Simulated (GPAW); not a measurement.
Consider rock-salt (TiC)1-x(ZrC)x, x = 0.25.

```cif
data_structure
_symmetry_space_group_name_H-M 'P 1'
_symmetry_Int_Tables_number 1
_cell_length_a 6.2522
_cell_length_b 6.2522
_cell_length_c 6.2522
_cell_angle_alpha 60.000
_cell_angle_beta 60.000
_cell_angle_gamma 60.000
_cell_volume 172.82
loop_
_atom_site_label
_atom_site_type_symbol
_atom_site_fract_x
_atom_site_fract_y
_atom_site_fract_z
_atom_site_occupancy
Ti1 Ti 0.99996 0.99971 0.99947 1
C2 C 0.75545 0.25550 0.24349 1
Ti3 Ti 0.99999 0.00037 0.49882 1
C4 C 0.75540 0.25561 0.74358 1
Ti5 Ti 0.00009 0.49992 0.99892 1
C6 C 0.76127 0.73890 0.24918 1
Ti7 Ti 0.99974 0.50015 0.49911 1
C8 C 0.76084 0.73862 0.74925 1
Zr9 Zr 0.50019 0.99982 0.99922 1
C10 C 0.23850 0.26098 0.24930 1
Zr11 Zr 0.49982 0.00012 0.49912 1
C12 C 0.23892 0.26143 0.74914 1
Ti13 Ti 0.49982 0.49996 0.99882 1
C14 C 0.24462 0.74464 0.25450 1
Ti15 Ti 0.49975 0.50009 0.49915 1
C16 C 0.24449 0.74464 0.75428 1
```

Absorber: atom 6, with 2 Ti at 2.16 Å, 2 Ti at 2.21 Å and 2 Zr at 2.26 Å (distorted octahedral). Method: GPAW, PBE, excited-electron core hole (neutral cell), 16-atom cell with 6.3 Å between holes, 6×6×6 k points, dipole transitions, Gaussian full width 0.9 eV up to 4 eV, rising linearly to 3.5 eV at 25 eV.

**Question.** Predict the near-edge structure at the C K edge.

Main maxima up to 24 eV above the zero (height): 3.1 eV (1.80), 4.1 eV (1.93), 8.9 eV (1.01) and 13.2 eV (1.68). A K edge sees empty p states; the first features are C p mixed into the empty d states of the Ti and Zr neighbours, and the broad ones above probably into the cations' higher empty bands. The total-energy difference is 287.89 eV. One term is added: -6.71 eV, since the hole is spin-paired here and a spin-polarised one costs that much less in the free atom (computed apart). The photon energy is then 281.18 eV. The functional leaves an error of a few eV in such absolute values.

The C K spectrum (energy from the lowest empty level; intensity scaled to a mean of 1 over the first 20 eV):

| E (eV) | isotropic | ε ∥ x | ε ∥ z |
| --- | --- | --- | --- |
| -2.0 | 0.00 | 0.00 | 0.00 |
| -1.4 | 0.00 | 0.00 | 0.00 |
| -0.8 | 0.01 | 0.01 | 0.01 |
| -0.2 | 0.19 | 0.20 | 0.18 |
| 0.4 | 0.61 | 0.64 | 0.55 |
| 1.0 | 0.81 | 0.88 | 0.66 |
| 1.6 | 1.02 | 1.21 | 0.65 |
| 2.2 | 1.33 | 1.54 | 0.93 |
| 2.8 | 1.73 | 1.67 | 1.86 |
| 3.4 | 1.77 | 1.38 | 2.55 |
| 4.0 | 1.92 | 1.34 | 3.08 |
| 4.6 | 1.56 | 1.30 | 2.08 |
| 5.2 | 1.11 | 1.06 | 1.20 |
| 5.8 | 0.96 | 0.80 | 1.30 |
| 6.4 | 0.60 | 0.36 | 1.09 |
| 7.0 | 0.43 | 0.41 | 0.48 |
| 7.6 | 0.64 | 0.90 | 0.13 |
| 8.2 | 0.90 | 1.29 | 0.12 |
| 8.8 | 1.00 | 1.38 | 0.25 |
| 9.4 | 0.97 | 1.21 | 0.50 |
| 10.0 | 0.92 | 0.98 | 0.79 |
| 10.6 | 0.88 | 0.84 | 0.95 |
| 11.2 | 0.90 | 0.84 | 1.02 |
| 11.8 | 1.11 | 1.04 | 1.24 |
| 12.4 | 1.45 | 1.36 | 1.63 |
| 13.0 | 1.67 | 1.56 | 1.89 |
| 13.6 | 1.62 | 1.52 | 1.83 |
| 14.2 | 1.41 | 1.35 | 1.52 |
| 14.8 | 1.15 | 1.17 | 1.11 |
| 15.4 | 0.92 | 1.00 | 0.77 |
| 16.0 | 0.73 | 0.81 | 0.56 |
| 16.6 | 0.58 | 0.63 | 0.49 |
| 17.2 | 0.51 | 0.51 | 0.51 |
| 17.8 | 0.50 | 0.46 | 0.56 |
| 18.4 | 0.49 | 0.46 | 0.57 |
| 19.0 | 0.48 | 0.45 | 0.53 |
| 19.6 | 0.44 | 0.43 | 0.47 |
| 20.2 | 0.41 | 0.41 | 0.40 |
| 20.8 | 0.37 | 0.37 | 0.36 |
| 21.4 | 0.33 | 0.34 | 0.33 |
| 22.0 | 0.31 | 0.31 | 0.31 |
| 22.6 | 0.29 | 0.28 | 0.30 |
| 23.2 | 0.28 | 0.27 | 0.29 |
| 23.8 | 0.29 | 0.28 | 0.30 |
| 24.4 | 0.33 | 0.32 | 0.33 |
| 25.0 | 0.40 | 0.40 | 0.40 |
| 25.6 | 0.51 | 0.51 | 0.51 |
| 26.2 | 0.63 | 0.64 | 0.63 |
| 26.8 | 0.76 | 0.76 | 0.75 |
| 27.4 | 0.85 | 0.85 | 0.86 |
| 28.0 | 0.92 | 0.91 | 0.93 |
| 28.6 | 0.95 | 0.94 | 0.98 |
| 29.2 | 0.97 | 0.96 | 0.99 |
| 29.8 | 0.96 | 0.96 | 0.98 |

The holes are only 6.3 Å apart, so the shape is probably not converged with cell size; no larger cell was run here. Lifetime broadening is put in by hand, and intensities beyond about 20 eV depend on it and on the partial waves; weight that the partial waves miss at high energy is lost.

What the underlying runs cost (GPAW, PBE, ZrTi3C4, 16 atoms, k-mesh 4×4×4, cutoff 500 eV), all on 4 MPI ranks of Arm Neoverse V2, shared host:

| run | spectrum's k-mesh | empty bands | core hole | wall time |
| --- | --- | --- | --- | --- |
| SCF | – | – | – | 2.5 min |
| core-level spectrum | 6×6×6 | 130 | XCH | 11 min |

[Banner, clock and machine lines of the logs are left out without a mark of their own.]

[Logs are printed without paths, hosts, clocks, repeated set-up lines and the standing remarks that a program may print on its own settings, such as how far it seeks lower states.]

[Hosts, paths, dates, database ids (printed as entryN), source tags and the programs' standing remarks are cut or masked in the printed files.]

[Lists of maxima count a maximum above −3 eV only where it reaches 4 % of the highest in the window and stands out from its surroundings by 2 % of it (1.5 % where it reaches 55 %); shoulders and weaker maxima are passed over, and of the rest the first, up to two pre-edge ones and the few strongest are named.]
